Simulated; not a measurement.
# NaGeH3 (model cell, started as cubic perovskite with Ge in the octahedra), mode at q = (0, -0.5, -0.5) of 1413.2i cm⁻¹, pattern of space group no. 129: energy from the parent against largest atomic shift, fitted and tested on a withheld row

System: NaGeH3 (model cell, started as cubic perovskite with Ge in the octahedra), mode at q = (0, -0.5, -0.5) of 1413.2i cm⁻¹, pattern of space group no. 129, 2 Na, 2 Ge and 6 H in the cell. Cell as run: a = 3.923, b = 5.548, c = 5.548 Å, angles 90.0, 90.0, 90.0°, 10 atoms. From the study “NaGeH3 (model cell, started as cubic perovskite with Ge in the octahedra): a soft mode frozen in”.

Method: DFT PBE, scalar-relativistic, plane waves, PAW. Settings shared by all rows: cutoff 420 eV, Methfessel-Paxton occupations, smearing width 0.2 eV. Of the 5 patterns followed to their end from this parent, this one ends 85.8 meV/atom above the lowest, Cmcm. Another end point lies within 1 meV/atom; how such a difference moves with mesh and cutoff was not tested. Each path keeps the symmetry of its pattern, so a lower phase may lie along a pattern not tried. A phonon run warned that its eigensolver left some bands unconverged in a pass. The starting cell was built on a prototype and not taken from a measurement, so the phase need not exist.

Results; the value marked ? is withheld:

```tsv
largest atomic shift (Å)	energy from the parent (meV/atom)
0	0.0
0.04	-1.2
0.08	-4.3
0.14	-10.2
0.22	-17.9
0.32	?
0.45	-1.7
0.6	95.1
```

**Question.** Choose a law, fit it, and give the withheld energy from the parent (largest atomic shift = 0.32 Å).

**Law.** Measured from the parent, where it is zero, the energy is expanded in even powers of the amplitude, as for a mode whose two signs are alike. In symbols, E = c2 u² + c4 u⁴ + c6 u⁶, with energy from the parent in meV/atom.

**Fit.** Least squares on 6 rows gives c2 = -526.659, c4 = 3029.09 and c6 = -2312.29.

```tsv
largest atomic shift (Å)	computed	fit	computed − fit
0.04	-1.2	-0.83	-0.37
0.08	-4.3	-3.25	-1.05
0.14	-10.2	-9.18	-1.02
0.22	-17.9	-18.66	0.76
0.45	-1.7	-1.64	-0.06
0.6	95.1	95.09	0.01
```

The quadratic term is negative, so the parent is unstable along this mode; the fit's minimum lies at u = 0.313 Å, 24.7 meV/atom down.

**Prediction.** At largest atomic shift = 0.32 Å the law predicts -24.65 meV/atom. The computed value is -21.7 meV/atom, 2.95 above the prediction (12.0 % of it). The row lies between fitted rows, so this is an interpolation. The miss is 4.3 times the rms residual of the fit, 0.69.

So the prediction fails: the law follows the fitted rows but not this one.

Wall times in the study that this comes from, which may hold more runs than are used here (PBE, NaGeH3, cutoff 420 eV), all on 8 threads of Arm Neoverse V2, shared host:

| run | atoms | k-mesh | q-mesh | runs | wall time |
| --- | --- | --- | --- | --- | --- |
| SCF | 5 | 4×4×4 | – | 1 | 0.32 s |
| cell relaxation | 5 | 8×8×8 | – | 1 | 4 s |
| cell relaxation | 5 | 10×10×10 | – | 1 | 1.6 s |
| cell relaxation | 5 | 12×12×12 | – | 1 | 2.3 s |
| DFPT phonons | 5 | 12×12×12 | – | 1 | 20 s |
| DFPT phonons | 5 | 12×12×12 | 4×4×4 | 1 | 8.6 min |
| SCF | 10 | 10×6×6 | – | 9 | 1.5 to 1.8 s each |

[Logs are printed without paths, hosts, clocks, repeated set-up lines and the standing remarks that a program may print on its own settings, such as how far it seeks lower states.]

[Hosts, paths, dates, database ids (printed as entryN), source tags and the programs' standing remarks are cut or masked in the printed files.]
